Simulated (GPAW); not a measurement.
**Collinear magnetic orders of 1 ML Cr on Cu(111), fcc site, 3 substrate layers with GPAW**

A self-consistent run ends on one state, which hangs on the start. Several orders of 1 ML Cr on Cu(111), fcc site, 3 substrate layers are started in GPAW and their energies compared.

Method: PBE; plane waves with GPAW's PAW setups, scalar-relativistic, in GPAW 26.7.0.

**1. The structure**

The cell holds 4 atoms: 3 Cu and 1 Cr. Cell: a = 2.556 Å, b = 2.556 Å, c = 20.264 Å, α = 90.0°, β = 90.0°, γ = 120.0°. pseudomorphic film on the substrate's lattice, hard-sphere layer spacings, unrelaxed, 14 A of vacuum. Vacuum lies along c.

**2. Run 1 (ferro +)**

The parallel start comes first: it fits the smallest cell, keeps the most symmetry and shows whether parallel moments form.

order1.py

```python
import json
import numpy as np
from ase import Atoms
from ase.parallel import paropen, parprint
from gpaw import GPAW

atoms = Atoms(['Cu', 'Cu', 'Cu', 'Cr'],
    cell=[[2.556191, 0.0, 0.0],
         [-1.278096, 2.213726, 0.0],
         [0.0, 0.0, 20.263696]],
    scaled_positions=[[0.0, 0.0, 0.345445],
         [0.666667, 0.333333, 0.448443],
         [0.333333, 0.666667, 0.551441],
         [0.0, 0.0, 0.654555]],
    pbc=True,
    magmoms=[0.0, 0.0, 0.0, 2.5])
atoms.calc = GPAW(mode={'name': 'pw', 'ecut': 500},
    xc='PBE',
    kpts={'size': (16, 16, 1), 'gamma': True},
    occupations={'name': 'fermi-dirac', 'width': 0.05},
    convergence={'density': 1e-05, 'energy': 1e-05},
    maxiter=250,
    symmetry={'tolerance': 1e-4},
    txt='order1.txt')
e = atoms.get_potential_energy(force_consistent=True)
res = {'free_energy': e, 'energy_sigma0': atoms.get_potential_energy(), 'fermi_energy': atoms.calc.get_fermi_level()}
res['moments'] = atoms.get_magnetic_moments().tolist()
res['total'] = atoms.get_magnetic_moment()
parprint('site moments (muB):', np.round(res['moments'], 3))
parprint(f"total moment: {res['total']:.3f} muB")
parprint(f'free energy: {e:.6f} eV')
atoms.calc.write('order1.gpw')
with paropen('results.json', 'w') as f:
    json.dump(res, f)
```

Run with:

```sh
$ OMP_NUM_THREADS=1 mpirun -n 4 gpaw python order1.py > order1.log
```

Output:

```text
site moments (muB): [ 0.  0. -0. -0.]
total moment: -0.000 muB
free energy: -18.303579 eV

--- order1.txt ---
Input parameters:
  mode=PW(ecut=500),
  convergence={'density': 1e-05, 'energy': 1e-05},
  kpts=MonkhorstPack(size=(16, 16, 1), gamma=True),
  maxiter=250,
  occupations=Occupations(name='fermi-dirac', width=0.05),
  symmetry=Symmetry(tolerance=0.0001),
  xc=XC(name='PBE')

Diagonalizing LCAO Hamiltonian
Converting LCAO to pw mode

       Cr

        Cu

           Cu

       Cu

Atoms  # Å, Bohr magnetons
|   | symbol |         x |        y |         z |    initial magnetic moments |
|---|--------|-----------|----------|-----------|-----------------------------|
| 0 |     Cu |  0.000000 | 0.000000 |  6.999992 | ( 0.0000,  0.0000,  0.0000) |
| 1 |     Cu |  1.278097 | 0.737908 |  9.087113 | ( 0.0000,  0.0000,  0.0000) |
| 2 |     Cu | -0.000002 | 1.475818 | 11.174233 | ( 0.0000,  0.0000,  0.0000) |
| 3 |     Cr |  0.000000 | 0.000000 | 13.263704 | ( 0.0000,  0.0000,  2.5000) |

Unit cell  # Å
| periodic |         x |        y |         z |   lengths |     angles |
|----------|-----------|----------|-----------|-----------|------------|
|      yes |  2.556191 | 0.000000 |  0.000000 |  2.556191 |  90.000000 |
|      yes | -1.278096 | 2.213726 |  0.000000 |  2.556191 |  90.000000 |
|      yes |  0.000000 | 0.000000 | 20.263696 | 20.263696 | 120.000014 |

Number of symmetries: 6

BZ-sampling:
  Number of BZ points: 256
  Number of IBZ points: 30

  Monkhorst-Pack size: [16, 16, 1]
  Monkhorst-Pack shift: [0.03125, 0.03125, 0.0]

K-points  # in reciprocal-cell coordinates
|     |                                coordinates |     weight |
|-----|--------------------------------------------|------------|
|   0 | (  0.00000000,   0.00000000,   0.00000000) | 0.00390625 |
|   1 | (  0.06250000,   0.00000000,   0.00000000) | 0.02343750 |
|   2 | (  0.12500000,  -0.06250000,   0.00000000) | 0.02343750 |
|   3 | (  0.12500000,   0.00000000,   0.00000000) | 0.02343750 |
|   4 | (  0.18750000,  -0.06250000,   0.00000000) | 0.04687500 |
|   5 | (  0.18750000,   0.00000000,   0.00000000) | 0.02343750 |
|   6 | (  0.25000000,  -0.12500000,   0.00000000) | 0.02343750 |
|   7 | (  0.25000000,  -0.06250000,   0.00000000) | 0.04687500 |
|   8 | (  0.25000000,   0.00000000,   0.00000000) | 0.02343750 |
|   9 | (  0.31250000,  -0.12500000,   0.00000000) | 0.04687500 |
| ... |                                            |            |
|  29 | (  0.50000000,   0.50000000,   0.00000000) | 0.01171875 |

Plane wave coefficients: 2935
Cutoff: 500.0 eV

Spin-components: 2 (collinear spins)
Bands:           29
Projectors:      24
Spin-degeneracy: 1
Datatype:        complex128

Parallelization:
  kpt:    4
  domain: 1
  band:   1

Density:
  Valence electrons: 39.0
  Components: 2
  Grid points: [ 14  14 105]
  Charge: 0.0  # |e|

Potential:
  Grid points: [ 14  14 105]

species:
  Cu:
    name:    Copper
    Z:       29.0
    valence: 11
    core:    18
    charge:  0.0  # [|e|]
    compensation charges:
      type: gauss
      rc: 0.33  # [Å]
      lmax: 2
    cutoffs:
      filter: 2.06  # [Å]
      core: 2.43  # [Å]
    projectors
    | kind |    occ | energy [eV] | rcut [Å] |
    |------|--------|-------------|----------|
    |   4s |  1.000 |      -4.609 |    1.164 |
    |   4p |  0.000 |      -0.698 |    1.164 |
    |   3d | 10.000 |      -5.039 |    1.058 |
    |    s |        |      22.603 |    1.164 |
    |    p |        |      26.513 |    1.164 |
    |    d |        |      22.172 |    1.058 |

    Using partial waves for Cu as LCAO basis

  Cr:
    name:    Chromium
    Z:       24.0
    valence: 6
    core:    18
    charge:  0.0  # [|e|]
    compensation charges:
      type: gauss
      rc: 0.35  # [Å]
      lmax: 2
    cutoffs:
      filter: 2.14  # [Å]
      core: 3.04  # [Å]
    projectors
    | kind |    occ | energy [eV] | rcut [Å] |
    |------|--------|-------------|----------|
    |   4s |  1.000 |      -4.007 |    1.164 |
    |   4p |  0.000 |      -0.989 |    1.217 |
    |   3d |  5.000 |      -2.913 |    1.111 |
    |    s |        |      23.205 |    1.164 |
    |    p |        |      26.223 |    1.217 |
    |    d |        |      24.299 |    1.111 |

    Using partial waves for Cr as LCAO basis

Reference energy: -163646.732973  # eV

eigensolver:
  PPCG
  Converge bands: occupied
  niter=2

density mixing:
  MSR1-Mixer
  Pratt-step length: 0.05
  Maximum mixing coefficient: 0.75
  Old densities: 10
  SVD Regularization: 0.005
  Good broyden scale: 1.0
  Trust region scale: 1.0
  Backstep threshold: 4.0
  History deletion threshold: 6.0
  Fourier metric: weight=20.0, sigma=0.015

occupation numbers:
  Fermi-Dirac:
    width: 0.0500  # eV

poisson solver:
  ecut: 4000.0  # eV

xc functional:
  name: PBE with 2 nearest neighbor stencil

convergence criteria:
- Maximum integral of absolute [dens]ity change: 1e-05 electrons / valence electron
- Maximum [total energy] change in last 3 cyles: 1e-05 eV / valence electron
- Maximum integral of absolute [eigenst]ate change: 4e-08 eV^2 / valence electron
maximum number of iterations: 250

SCF iterations
|iter     |      energy | eigst |  dens |  magmom |
|---------|-------------|-------|-------|---------|
|iter:   1|       0s |  -47.796104 | +0.33 |       |  +2.4875|
|iter:   2|       4s | -146.290503 | +1.28 | -0.35 |  +2.3776|
|iter:   3|       9s |  -28.514902 | +0.46 | -0.19 |  +2.3538|
|iter:   4|      13s |  -19.822914 | -0.01 | -0.70 |  +2.3300|
|iter:   5|      17s |  -19.978407 | -0.51 | -0.97 |  +2.2899|
|iter:   6|      22s |  -18.654020 | -1.38 | -0.88 |  +2.2477|
|iter:   7|      25s |  -18.546371 | -1.73 | -1.22 |  +2.1708|
|iter:   8|      28s |  -18.409890 | -2.40 | -1.30 |  +2.1122|
|iter:   9|      31s |  -18.212659 | -2.01 | -1.39 |  +1.9892|
|iter:  10|      35s |  -18.262897 | -2.71 | -1.63 |  +1.8276|
[... 23 iterations left out ...]
|iter:  34|     114s |  -18.291170 | -4.23 | -3.20 |  +0.0109|
|iter:  35|     117s |  -18.291010c| -4.54 | -3.30 |  -0.0635|
|iter:  36|     121s |  -18.291115c| -4.99 | -3.34 |  -0.0269|
|iter:  37|     124s |  -18.291136c| -4.95 | -3.91 |  +0.0155|
|iter:  38|     127s |  -18.291149c| -5.61 | -3.91 |  -0.0052|
|iter:  39|     131s |  -18.291152c| -6.41 | -4.13 |  +0.0004|
|iter:  40|     134s |  -18.291147c| -6.72 | -4.31 |  -0.0050|
|iter:  41|     138s |  -18.291147c| -6.72 | -4.39 |  +0.0008|
|iter:  42|     141s |  -18.291149c| -7.92c| -4.76 |  +0.0003|
|iter:  43|     143s |  -18.291148c| -7.67c| -5.04c|  -0.0001|

Converged in 43 steps
Energy contributions relative to reference atoms: (reference = -163646.732973)

Energy contributions:
  Kinetic:         -58.004899
  Coulomb:          43.345968
  Zero:              0.377643
  External:          0.000000
  Xc:               -3.997430
  Entropy:          -0.024862
  Spinorbit:         0.000000
  ----------------------------
  Free energy:     -18.303579
  Extrapolated:    -18.291148

dipole moment: (-5.919806, -10.231890, -0.041917)  # |e|*Ang

Total magnetic moment: (0.000000, 0.000000, -0.000120)

Local magnetic moments
|        x |        y |         z |
|----------|----------|-----------|
| 0.000000 | 0.000000 |  0.000003 |  # Cu   0
| 0.000000 | 0.000000 |  0.000001 |  # Cu   1
| 0.000000 | 0.000000 | -0.000001 |  # Cu   2
| 0.000000 | 0.000000 | -0.000078 |  # Cr   3

Fermi level: 0.727
Eigenvalues  # (at kpt = [0.000, 0.000, 0.000])
| band index |      eig [eV] | occ [0-1] |      eig [eV] | occ [0-1] |
|------------|---------------|-----------|---------------|-----------|
|          0 |        -8.090 |     1.000 |        -8.090 |     1.000 |
|        ... |               |           |               |           |
|         14 |        -1.293 |     1.000 |        -1.293 |     1.000 |
|         15 |        -1.293 |     1.000 |        -1.293 |     1.000 |
|         16 |        -1.076 |     1.000 |        -1.076 |     1.000 |
|         17 |        -0.906 |     1.000 |        -0.906 |     1.000 |
|         18 |        -0.906 |     1.000 |        -0.906 |     1.000 |
|         19 |         0.046 |     1.000 |         0.046 |     1.000 |
|         20 |         0.682 |     0.712 |         0.682 |     0.712 |
|         21 |         0.682 |     0.712 |         0.682 |     0.712 |
|         22 |         0.761 |     0.337 |         0.761 |     0.338 |
|         23 |         2.165 |     0.000 |         2.164 |     0.000 |
|         24 |         2.165 |     0.000 |         2.164 |     0.000 |
|         25 |         5.220 |     0.000 |         5.220 |     0.000 |
|         26 |         5.583 |     0.000 |         5.583 |     0.000 |
|         27 |         6.975 |     0.000 |         6.975 |     0.000 |
|         28 |         7.414 |     0.000 |         7.414 |     0.000 |

No gap
No difference between direct/indirect transitions
```

The job ended after 2.6 min (4 MPI ranks of Intel Xeon Platinum 8259CL at 2.50GHz (Skylake/Cascade Lake), shared host; peak memory 0.92 GiB).

Spin moment in the augmentation sphere by atom:

| atom | spin moment in the augmentation sphere (μB) |
| --- | --- |
| Cu1 | 0.0000 |
| Cu2 | 0.0000 |
| Cu3 | 0.0000 |
| Cr4 | -0.0001 |

This step gave:

```yaml
final_state: non-magnetic
```

After 43 cycles the seed has died away: no moment is left.

(Part 1 of 2 ends here.)

[Logs and program files are shortened in this print: banners, set-up blocks, solver, clock and traceback lines can be left out without a mark of their own.]

[Logs are printed without paths, hosts, clocks, repeated set-up lines and the standing remarks that a program may print on its own settings, such as how far it seeks lower states.]

[Hosts, paths, dates, database ids (printed as entryN), source tags and the programs' standing remarks are cut or masked in the printed files.]

[Where a cell is said to come from a database of computed structures, the database is the Materials Project.]
